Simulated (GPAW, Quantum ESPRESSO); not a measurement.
# Near-edge structure at the Zn K edge of ZnCu (Pm-3m), part 2 of 4

Do two independent programs agree on the Zn K edge of ZnCu (Pm-3m)? The same cell and functional are run with XSpectra and with GPAW.

Quantum ESPRESSO 7.5 and GPAW 26.7.0; core-hole supercells, plane-wave PAW PBE.

So far. Step 2 (The field without a hole (Quantum ESPRESSO)): The mesh shows no gap, so the system is treated as a metal and the core electron is put at the Fermi level (neutral cell). Step 3 (Spectrum without a core hole, Zn atom 1 (Quantum …): Main maxima below 30 eV (height): 9.2 eV (1.13), 11.9 eV (1.23), 15.6 eV (1.59), 20.0 eV (1.14) and 24.4 eV (1.36). A K edge sees empty p states on the absorber.

## 5. The atom with a core hole (Quantum ESPRESSO)

Level of this step: all-electron atom with a core hole and its PAW potential, PBE, scalar-relativistic (Quantum ESPRESSO).

The final state has one core electron fewer, so a PAW data set is made for an atom with that hole.

Contents of Zn.pbe-dn-kjpaw-1sch.ld1.in:

```
&input
   title='Zn', zed=30., rel=1, iswitch=3, dft='PBE',
   config='1s1 2s2 2p6 3s2 3p6 4s2 4p1 3d10'
/
&inputp
   file_pseudopw='Zn.pbe-dn-kjpaw-1sch.UPF', author='',
   lpaw=.true.,
   pseudotype=3,
   lloc=-1,
   rcloc=1.9,
   which_augfun='PSQ',
   rmatch_augfun_nc=.true.,
   nlcc=.true.,
   new_core_ps=.true.,
   rcore=1.0,
   tm=.true.,
   zval=13,
   lgipaw_reconstruction=.true., use_paw_as_gipaw=.true.
/
6
4S  1  0  2.00  0.00  1.08  2.20  0.0
4S  1  0  0.00  6.10  1.08  2.20  0.0
4P  2  1  1.00  0.00  1.08  2.20  0.0
4P  2  1  0.00  6.30  1.08  2.20  0.0
3D  3  2  10.00  0.00  1.08  1.70  0.0
3D  3  2  0.00  -0.80  1.08  1.70  0.0
```

On the command line:

```
$ ld1.x < Zn.pbe-dn-kjpaw-1sch.ld1.in > Zn.pbe-dn-kjpaw-1sch.ld1.out
```

Log:

```text
     [... banner and references ...]
PAW data will be used for GIPAW calculation
     --------------------------- All-electron run ----------------------------

     Zn
     scalar relativistic calculation

     atomic number is 30.00
     dft =PBE   lsd =0 sic =0 latt =0  beta=0.20 tr2=1.0E-14
     Exchange-correlation= PBE
                           (   1   4   3   4   0   0   0)
     mesh =1201 r(mesh) =  99.36527 a.u. xmin = -7.00 dx = 0.01250
     1 Ry =  13.60569312 eV, c = 137.03599908

     n l     nl                  e(Ry)          e(Ha)          e(eV)
     1 0     1S 1( 1.00)      -725.9322      -362.9661     -9876.8112
     2 0     2S 1( 2.00)       -90.7856       -45.3928     -1235.2011
     2 1     2P 1( 6.00)       -80.5606       -40.2803     -1096.0828
[...]
3 2     3D 1(10.00)        -1.4367        -0.7184       -19.5474

     final scf error:  3.3E-15 reached in  24 iterations

     Etot =   -2879.255214 Ry,   -1439.627607 Ha,  -39174.262870 eV

     Ekin =    2917.422695 Ry,    1458.711348 Ha,   39693.557899 eV
     Encl =   -7116.929438 Ry,   -3558.464719 Ha,  -96830.757914 eV
     Eh   =    1445.886972 Ry,     722.943486 Ha,   19672.294438 eV
     Exc  =    -125.635444 Ry,     -62.817722 Ha,   -1709.357292 eV

     normalization and overlap integrals

     s(1S/1S) =  1.000000  <r> =   0.0498  <r2> =    0.0033  r(max) =   0.0325
     s(1S/2S) = -0.004489
     s(1S/3S) = -0.001676
     s(1S/4S) = -0.000436
     s(2S/2S) =  1.000000  <r> =   0.2207  <r2> =    0.0575  r(max) =   0.1848
[...]
s(2P/2P) =  1.000000  <r> =   0.1913  <r2> =    0.0448  r(max) =   0.1475
     s(2P/3P) = -0.000806
     s(2P/4P) = -0.000140
     s(3S/3S) =  1.000000  <r> =   0.6600  <r2> =    0.5030  r(max) =   0.5691
[...]
Encl =   -7116.929438 Ry,   -3558.464719 Ha,  -96830.757914 eV
     Eh   =    1445.886972 Ry,     722.943486 Ha,   19672.294438 eV
     Exc  =    -125.635444 Ry,     -62.817722 Ha,   -1709.357292 eV

     normalization and overlap integrals

[...]
s(2S/4S) = -0.000253
     s(2P/2P) =  1.000000  <r> =   0.1913  <r2> =    0.0448  r(max) =   0.1475
     s(2P/3P) = -0.000806
     s(2P/4P) = -0.000140
     s(3S/3S) =  1.000000  <r> =   0.6600  <r2> =    0.5030  r(max) =   0.5691
     s(3S/4S) = -0.000149
     s(3P/3P) =  1.000000  <r> =   0.6807  <r2> =    0.5466  r(max) =   0.5691
     s(3P/4P) = -0.000088
     s(4S/4S) =  1.000000  <r> =   2.3737  <r2> =    6.5601  r(max) =   1.9132
     s(4P/4P) =  1.000000  <r> =   3.4137  <r2> =   14.1146  r(max) =   2.5505
     s(3D/3D) =  1.000000  <r> =   0.8069  <r2> =    0.8543  r(max) =   0.5346

     ------------------------ End of All-electron run ------------------------

     ---------------------- Testing the pseudopotential ----------------------

     Zn
     scalar relativistic calculation

     atomic number is 30.00   valence charge is 13.00
     dft = SLA  PW   PBX  PBC   lsd =0 sic =0 latt =0  beta=0.20 tr2=1.0E-14
     mesh =1201 r(mesh) =  99.36527 xmin = -7.00 dx = 0.01250

     n l     nl             e AE (Ry)        e PS (Ry)    De AE-PS (Ry)
     1 0     4S   1( 2.00)       -0.64329       -0.64329        0.00000
     2 1     4P   1( 1.00)       -0.19259       -0.19259        0.00000
     3 2     3D   1(10.00)       -1.43671       -1.43671        0.00000

     eps = 1.5E-18  iter =  4

     Etot =   -2879.255214 Ry,   -1439.627607 Ha,  -39174.262870 eV
     Etotps =  -252.820603 Ry,    -126.410302 Ha,   -3439.799540 eV

     Ekin =     270.130774 Ry,     135.065387 Ha,    3675.316414 eV
     Encl =    -543.072709 Ry,    -271.536354 Ha,   -7388.880621 eV
     Ehrt =     145.756771 Ry,      72.878385 Ha,    1983.121891 eV
     Ecxc =    -125.635439 Ry,     -62.817719 Ha,   -1709.357225 eV
     (Ecc =     -19.782576 Ry,      -9.891288 Ha,    -269.155657 eV)

     ---------------------- End of pseudopotential test ----------------------
```

The job ended after 0.7 s (1 MPI rank of Arm Neoverse V2, shared host; peak memory 0.12 GiB).

Removing the core electron and adding it to the valence shell costs the free atom 9695.0 eV.

## 6. Supercell with XCH, Zn atom 1 (Quantum ESPRESSO)

The holes are 5.9 Å apart. The excited electron is kept in the cell, where it fills the lowest empty states and screens the hole.

Contents of scf.in:

```
&control
   calculation='scf', prefix='x', pseudo_dir='../pp', outdir='tmp', tprnfor=.true.
/
&system
   ibrav=0, nat=16, ntyp=3, nbnd=115
   ecutwfc=62, ecutrho=400
   occupations='smearing', smearing='mv', degauss=0.015
/
&electrons
   conv_thr=1.6e-07, electron_maxstep=120
   mixing_beta=0.5
/
ATOMIC_SPECIES
Zn0 1.0 Zn.pbe-dn-kjpaw-1sch.UPF
Zn 1.0 Zn.pbe-dn-kjpaw.UPF
Cu 1.0 Cu.pbe-dn-kjpaw.UPF
CELL_PARAMETERS angstrom
  5.89000000 0.00000000 0.00000000
  0.00000000 5.89000000 0.00000000
  0.00000000 0.00000000 5.89000000
ATOMIC_POSITIONS crystal
Zn0  0.25000000 0.25000000 0.25000000
Zn   0.25000000 0.25000000 0.75000000
Zn   0.25000000 0.75000000 0.25000000
Zn   0.75000000 0.25000000 0.25000000
Zn   0.25000000 0.75000000 0.75000000
Zn   0.75000000 0.25000000 0.75000000
Zn   0.75000000 0.75000000 0.25000000
Zn   0.75000000 0.75000000 0.75000000
Cu   0.00000000 0.00000000 0.00000000
Cu   0.00000000 0.00000000 0.50000000
Cu   0.00000000 0.50000000 0.00000000
Cu   0.50000000 0.00000000 0.00000000
Cu   0.00000000 0.50000000 0.50000000
Cu   0.50000000 0.00000000 0.50000000
Cu   0.50000000 0.50000000 0.00000000
Cu   0.50000000 0.50000000 0.50000000
K_POINTS automatic
5 5 5 0 0 0
```

On the command line:

```
$ OMP_NUM_THREADS=1 mpirun --oversubscribe --bind-to none -np 4 pw.x -nk 4 -in scf.in > scf.out
```

Log:

```text
     [... banner and references ...]
[banner, memory and clock lines left out]
using ibrav=0 with symmetry is DISCOURAGED, use correct ibrav instead

     G-vector sticks info

     bravais-lattice index     =            0
     lattice parameter (alat)  =      11.1305  a.u.
     unit-cell volume          =    1378.9308 (a.u.)^3
     number of atoms/cell      =           16
     number of atomic types    =            3
     number of electrons       =       185.00
     number of Kohn-Sham states=          115
     kinetic-energy cutoff     =      62.0000  Ry
     charge density cutoff     =     400.0000  Ry
     scf convergence threshold =      1.6E-07
     mixing beta               =       0.5000
     number of iterations used =            8  plain     mixing
     Exchange-correlation= SLA  PW   PBX  PBC
                           (   1   4   3   4   0   0   0)

     celldm(1)=  11.130487  celldm(2)=   0.000000  celldm(3)=   0.000000
     celldm(4)=   0.000000  celldm(5)=   0.000000  celldm(6)=   0.000000

     crystal axes: (cart. coord. in units of alat)
               a(1) = (   1.000000   0.000000   0.000000 )
               a(2) = (   0.000000   1.000000   0.000000 )
               a(3) = (   0.000000   0.000000   1.000000 )

     reciprocal axes: (cart. coord. in units 2 pi/alat)
               b(1) = (  1.000000  0.000000  0.000000 )
               b(2) = (  0.000000  1.000000  0.000000 )
               b(3) = (  0.000000  0.000000  1.000000 )

     PseudoPot. #1 for Zn:     Pseudo is Projector augmented-wave + core cor, Zval = 13.0

     PseudoPot. #2 for Zn:     Pseudo is Projector augmented-wave + core cor, Zval = 12.0

[...]
iteration # 11     ecut=    62.00 Ry     beta= 0.50
     Davidson diagonalization with overlap
     ethr =  1.24E-10,  avg # of iterations =  2.0

     End of self-consistent calculation

          k = 0.0000 0.0000 0.0000 ( 11363 PWs)   bands (ev):

    -2.5636  -2.5636  -2.5636  -2.5372  -2.5372   2.1518   4.6300   4.8719
     4.8719   4.8719   4.9983   4.9983   5.0503   5.0503   5.1140   5.1922
     5.1922   5.1922   5.2194   5.2194   5.2446   5.4335   5.4335   5.4335
[...]
14.7055  14.7055  14.7055  16.3362  16.9320  16.9320  16.9320  17.0596
    17.0596  17.0596  18.7680  18.7680  18.7680  18.8195  23.7330  23.7330
    23.7897  23.7897  23.7897

     [... bands of 9 further k-points ...]

     the Fermi energy is    12.8901 ev

!    total energy              =   -3663.97740177 Ry
     total all-electron energy =    -54504.229267 Ry
     estimated scf accuracy    <          2.8E-09 Ry
     smearing contrib. (-TS)   =      -0.00140938 Ry
     internal energy E=F+TS    =   -3663.97599239 Ry

     The total energy is F=E-TS. E is the sum of the following terms:
     one-electron contribution =    -668.37600284 Ry
     hartree contribution      =     605.74764685 Ry
     xc contribution           =    -737.45271728 Ry
     ewald contribution        =   -1400.82206520 Ry
     one-center paw contrib.   =   -1463.07285393 Ry

     convergence has been achieved in  11 iterations

     Forces acting on atoms (cartesian axes, Ry/au):

     atom    1 type  1   force =     0.00000000    0.00000000    0.00000000
     atom    2 type  2   force =     0.00000000    0.00000000    0.00000000
     atom    3 type  2   force =     0.00000000    0.00000000    0.00000000
[...]
atom   15 type  3   force =     0.00088136    0.00088136   -0.00088136
     atom   16 type  3   force =     0.00088136    0.00088136    0.00088136

     Total force =     0.004318     Total SCF correction =     0.000055

     XML data file, charge density, pseudopotentials, collected wavefunctions
```

It took 2.3 min on 4 MPI ranks; peak memory 0.43 GiB.

Energy with the hole: -741567.817 eV, cores included.

## 7. Spectrum with XCH, Zn atom 1 (Quantum ESPRESSO)

The Lanczos recursion gives the spectrum without computing empty bands; each polarisation needs a run of its own on the full k mesh. xe0 is set between filled and empty states, and states below it are cut, here at the Fermi level, which holds the excited electron. The file of filecore holds the core orbital, taken from the hole-free data set.

Contents of xspectra.in:

```
&input_xspectra
   calculation='xanes_dipole', edge='K'
   prefix='x', outdir='tmp', xiabs=1, xe0=12.8901
   xonly_plot=.false., x_save_file='xanes.sav'
   xniter=3000, xcheck_conv=20, xerror=0.005
   xcoordcrys=.false., xepsilon(1)=1, xepsilon(2)=0, xepsilon(3)=0
/
&plot
   xnepoint=199, xemin=-10, xemax=45, terminator=.true., cut_occ_states=.true.
   xgamma=0.83
/
&pseudos
   filecore='../Zn.wfc'
/
&cut_occ
   cut_desmooth=0.1, cut_stepl=0.05, cut_stepu=0.05, cut_ierror=1e-5
/
4 4 4 0 0 0
```

On the command line:

```
$ OMP_NUM_THREADS=1 mpirun --oversubscribe --bind-to none -np 4 xspectra.x -nk 4 -in xspectra.in > xspectra.out
```

Log:

```text
     [... banner and references ...]
Reading input_file

     calculation: xanes_dipole

     xepsilon  [cartesian coordinates]:   1.000000   0.000000   0.000000

     xonly_plot: FALSE
        => complete calculation: Lanczos + spectrum plot

     filecore (core-wavefunction file): ../Zn.wfc

     main plot parameters:
        cut_occ_states: TRUE
        gamma_mode:  constant
        -> using xgamma [eV]:  0.83
        xemin [eV]: -10.00
        xemax [eV]:  45.00
        xnepoint:  199
        xe0 [eV]:  12.890100 (energy zero read in input file)

     WARNING: variable ef_r is obsolete

                      Reading SCF save directory: x.save

     tmp/x.save/

     Exchange-correlation= PBE
                           (   1   4   3   4   0   0   0)

     G-vector sticks info

                           Getting the Fermi energy

     From SCF save directory:
        ehomo [eV]:   13.1949 (highest occupied level)
        elumo [eV]:   13.3007 (lowest occupied level)
        ef    [eV]:   13.1949

     -> ef (in eV) will be written in x_save_file

                           Energy zero of the spectrum

     -> ef will NOT be used as energy zero of the spectrum
       (because xe0 read in input file)

     G-vector sticks info

     bravais-lattice index     =            0
     lattice parameter (alat)  =      11.1305  a.u.
     unit-cell volume          =    1378.9308 (a.u.)^3
     number of atoms/cell      =           16
     number of atomic types    =            3
     number of electrons       =       185.00
     number of Kohn-Sham states=          115
     kinetic-energy cutoff     =      62.0000  Ry
     charge density cutoff     =     400.0000  Ry
     Exchange-correlation= PBE
                           (   1   4   3   4   0   0   0)

     celldm(1)=  11.130487  celldm(2)=   0.000000  celldm(3)=   0.000000
     celldm(4)=   0.000000  celldm(5)=   0.000000  celldm(6)=   0.000000

     crystal axes: (cart. coord. in units of alat)
               a(1) = (   1.000000   0.000000   0.000000 )
               a(2) = (   0.000000   1.000000   0.000000 )
               a(3) = (   0.000000   0.000000   1.000000 )

     reciprocal axes: (cart. coord. in units 2 pi/alat)
               b(1) = (  1.000000  0.000000  0.000000 )
               b(2) = (  0.000000  1.000000  0.000000 )
               b(3) = (  0.000000  0.000000  1.000000 )

     PseudoPot. #1 for Zn:     Pseudo is Projector augmented-wave + core cor, Zval = 13.0

     PseudoPot. #2 for Zn:     Pseudo is Projector augmented-wave + core cor, Zval = 12.0

     PseudoPot. #3 for Cu:     Pseudo is Projector augmented-wave + core cor, Zval = 11.0

     atomic species   valence    mass     pseudopotential
     Zn0              13.00     1.00000     Zn( 1.00)
     Zn               12.00     1.00000     Zn( 1.00)
     Cu               11.00     1.00000     Cu( 1.00)

     48 Sym. Ops., with inversion, found

   Cartesian axes

     site n.     atom                  positions (alat units)
         1        Zn0    tau(   1) = (   0.2500000   0.2500000   0.2500000  )
         2        Zn     tau(   2) = (   0.2500000   0.2500000   0.7500000  )
         3        Zn     tau(   3) = (   0.2500000   0.7500000   0.2500000  )
         4        Zn     tau(   4) = (   0.7500000   0.2500000   0.2500000  )
         5        Zn     tau(   5) = (   0.2500000   0.7500000   0.7500000  )
         6        Zn     tau(   6) = (   0.7500000   0.2500000   0.7500000  )
         7        Zn     tau(   7) = (   0.7500000   0.7500000   0.2500000  )
         8        Zn     tau(   8) = (   0.7500000   0.7500000   0.7500000  )
         9        Cu     tau(   9) = (   0.0000000   0.0000000   0.0000000  )
        10        Cu     tau(  10) = (   0.0000000   0.0000000   0.5000000  )
        11        Cu     tau(  11) = (   0.0000000   0.5000000   0.0000000  )
        12        Cu     tau(  12) = (   0.5000000   0.0000000   0.0000000  )
        13        Cu     tau(  13) = (   0.0000000   0.5000000   0.5000000  )
[...]
k(    4) = (   0.0000000   0.0000000   0.7500000), wk =   0.0312500
        k(    5) = (   0.0000000   0.2500000   0.0000000), wk =   0.0312500
[...]
k(   62) = (   0.7500000   0.7500000   0.2500000), wk =   0.0312500
        k(   63) = (   0.7500000   0.7500000   0.5000000), wk =   0.0312500
        k(   64) = (   0.7500000   0.7500000   0.7500000), wk =   0.0312500

     Dense  grid:   186311 G-vectors     FFT dimensions: (  72,  72,  72)

     Smooth grid:    91047 G-vectors     FFT dimensions: (  60,  60,  60)

     The potential is recalculated from file :
     tmp/x.save/charge-density

     Starting wfcs are  144 atomic wfcs
     Checking if some PAW data can be deallocated...

               Reading core wavefunction file for the absorbing atom

     ../Zn.wfc successfully read

                              Attributing the PAW radii
                     for the absorbing atom [units: Bohr radius]

        PAW proj 1: r_paw(l= 0)= 3.30  (1.5*r_cut)
        PAW proj 2: r_paw(l= 0)= 3.30  (1.5*r_cut)
        PAW proj 3: r_paw(l= 1)= 3.30  (1.5*r_cut)
        PAW proj 4: r_paw(l= 1)= 3.30  (1.5*r_cut)
        PAW proj 5: r_paw(l= 2)= 2.55  (1.5*r_cut)
        PAW proj 6: r_paw(l= 2)= 2.55  (1.5*r_cut)

        NB: The calculation will not necessary use all these r_paw values.
            - For a edge in the electric-dipole approximation,
              only the r_paw(l=1) values are used.
            - For a K edge in the electric-quadrupole approximation,
              only the r_paw(l=2) values are used.

            - For a L2 or L3 edge in the electric-quadrupole approximation,

              all projectors (s, p and d) are used.

                          Starting XANES calculation
                     in the electric dipole approximation

     Method of calculation based on the Lanczos recursion algorithm
        - STEP 1: Construction of a kpoint-dependent Lanczos basis,
          in which the Hamiltonian is tridiagonal (each 'iter'
          corresponds to the calculation of one more Lanczos vector)
        - STEP 2: Calculation of the cross-section as a continued fraction
          averaged over the k-points.

     ... Begin STEP 1 ...

        Radial transition matrix element(s) used in the calculation of the
        initial vector of the Lanczos basis (|tilde{phi}_abs> normalized)
        | For PAW proj. (l=1) #1: radial matrix element =   0.003291595
        | For PAW proj. (l=1) #2: radial matrix element =   0.006463622

NB: the    16 k-point are not all listed below because npool=  4
        |-------------------------------------------------------------
        ! k-point #     1:  ( 0.0000,  0.0000,  0.0000),  0.0312,   1
        |-------------------------------------------------------------
 okvan= T
        |   Norm of the initial Lanczos vector: 0.48234661E-02
        |   Estimated error at iter     20:   1.02468200
        |   Estimated error at iter     40:   0.35708872
        |   Estimated error at iter     60:   0.23133834
        |   Estimated error at iter     80:   0.19549416
        |   Estimated error at iter    100:   0.13199414
[...]
!   => CONVERGED at iter    180 with error=  0.00093151
        |-------------------------------------------------------------
        ! k-point #     2:  ( 0.0000,  0.0000,  0.2500),  0.0312,   1
        |-------------------------------------------------------------
 okvan= T
        |   Norm of the initial Lanczos vector: 0.48234627E-02
[...]
!   => CONVERGED at iter    320 with error=  0.00319210
        |-------------------------------------------------------------
     [... 13 further k-points ...]
        ! k-point #    16:  ( 0.0000,  0.7500,  0.7500),  0.0312,   1
        |-------------------------------------------------------------
 okvan= T
        |   Norm of the initial Lanczos vector: 0.48234534E-02
[...]
|   Estimated error at iter    220:   0.01186510
        |   Estimated error at iter    240:   0.01956204
        |   Estimated error at iter    260:   0.00812947
        !   => CONVERGED at iter    280 with error=  0.00184918

     Results of STEP 1 successfully written in x_save_file
     x_save_file name:
     ->  xanes.sav
     x_save_file version:  2

     ... End STEP 1 ...

     ... Begin STEP 2 ...

     The spectrum is calculated using the following parameters:
        xe0 [eV]:   12.8901
        the occupied states are elimintate from the spectrum
        xemin [eV]: -10.00
        xemax [eV]:  45.00
        xnepoint:  199
        constant broadening parameter [eV]:    0.830
        Core level energy [eV]:  -9659.
         (from electron binding energy of neutral atoms in X-ray data booklet)

     Cross-section successfully written in xanes.dat

     ... End STEP 2 ...

                                END JOB XSpectra
```

It took 95 s on 4 MPI ranks; peak memory 0.24 GiB.

The Zn K spectrum, Zn atom 1, excited-electron core hole (neutral cell) (energy from the energy zero of the input (xe0, at the border of filled and empty states); intensity scaled to a mean of 1 over the first 20 eV; the points at xe0, where the cut of filled states can leave a spike, are interpolated):

```
E (eV)  intensity
  -2.0       0.09
  -1.0       0.14
   0.0       0.28
   1.0       0.47
   2.0       0.52
   3.0       0.63
   4.0       0.86
   5.0       1.03
   6.0       1.12
   7.0       1.17
   8.0       1.17
   9.0       1.13
  10.0       1.01
  11.0       1.16
  12.0       1.10
  13.0       1.07
  14.0       1.40
  15.0       1.36
  16.0       1.15
  17.0       0.97
  18.0       1.00
  19.0       0.95
  20.0       0.88
  21.0       0.83
  22.0       0.86
  23.0       0.97
  24.0       1.21
  25.0       1.16
  26.0       1.03
  27.0       0.98
  28.0       1.01
  29.0       1.09
  30.0       1.35
  31.0       1.29
  32.0       1.17
```

Main maxima below 30 eV (height): 7.5 eV (1.18), 11.4 eV (1.22), 14.4 eV (1.52), 18.1 eV (1.00) and 24.2 eV (1.22). 

The total-energy difference is 9696.10 eV. One term is added: -30.96 eV, since the hole is spin-paired here and a spin-polarised one costs that much less in the free atom (computed apart). The photon energy is then 9665.14 eV. The tabulated edge of the element is 9659 eV. The functional leaves an error of a few eV in such absolute values.

(Part 2 of 4 ends here.)

[Banner, clock and machine lines of the logs are left out without a mark of their own.]

[Logs are printed without paths, hosts, clocks, repeated set-up lines and the standing remarks that a program may print on its own settings, such as how far it seeks lower states.]

[Hosts, paths, dates, database ids (printed as entryN), source tags and the programs' standing remarks are cut or masked in the printed files.]

[Lists of maxima count a maximum above −3 eV only where it reaches 4 % of the highest in the window and stands out from its surroundings by 2 % of it (1.5 % where it reaches 55 %); shoulders and weaker maxima are passed over, and of the rest the first, up to two pre-edge ones and the few strongest are named.]
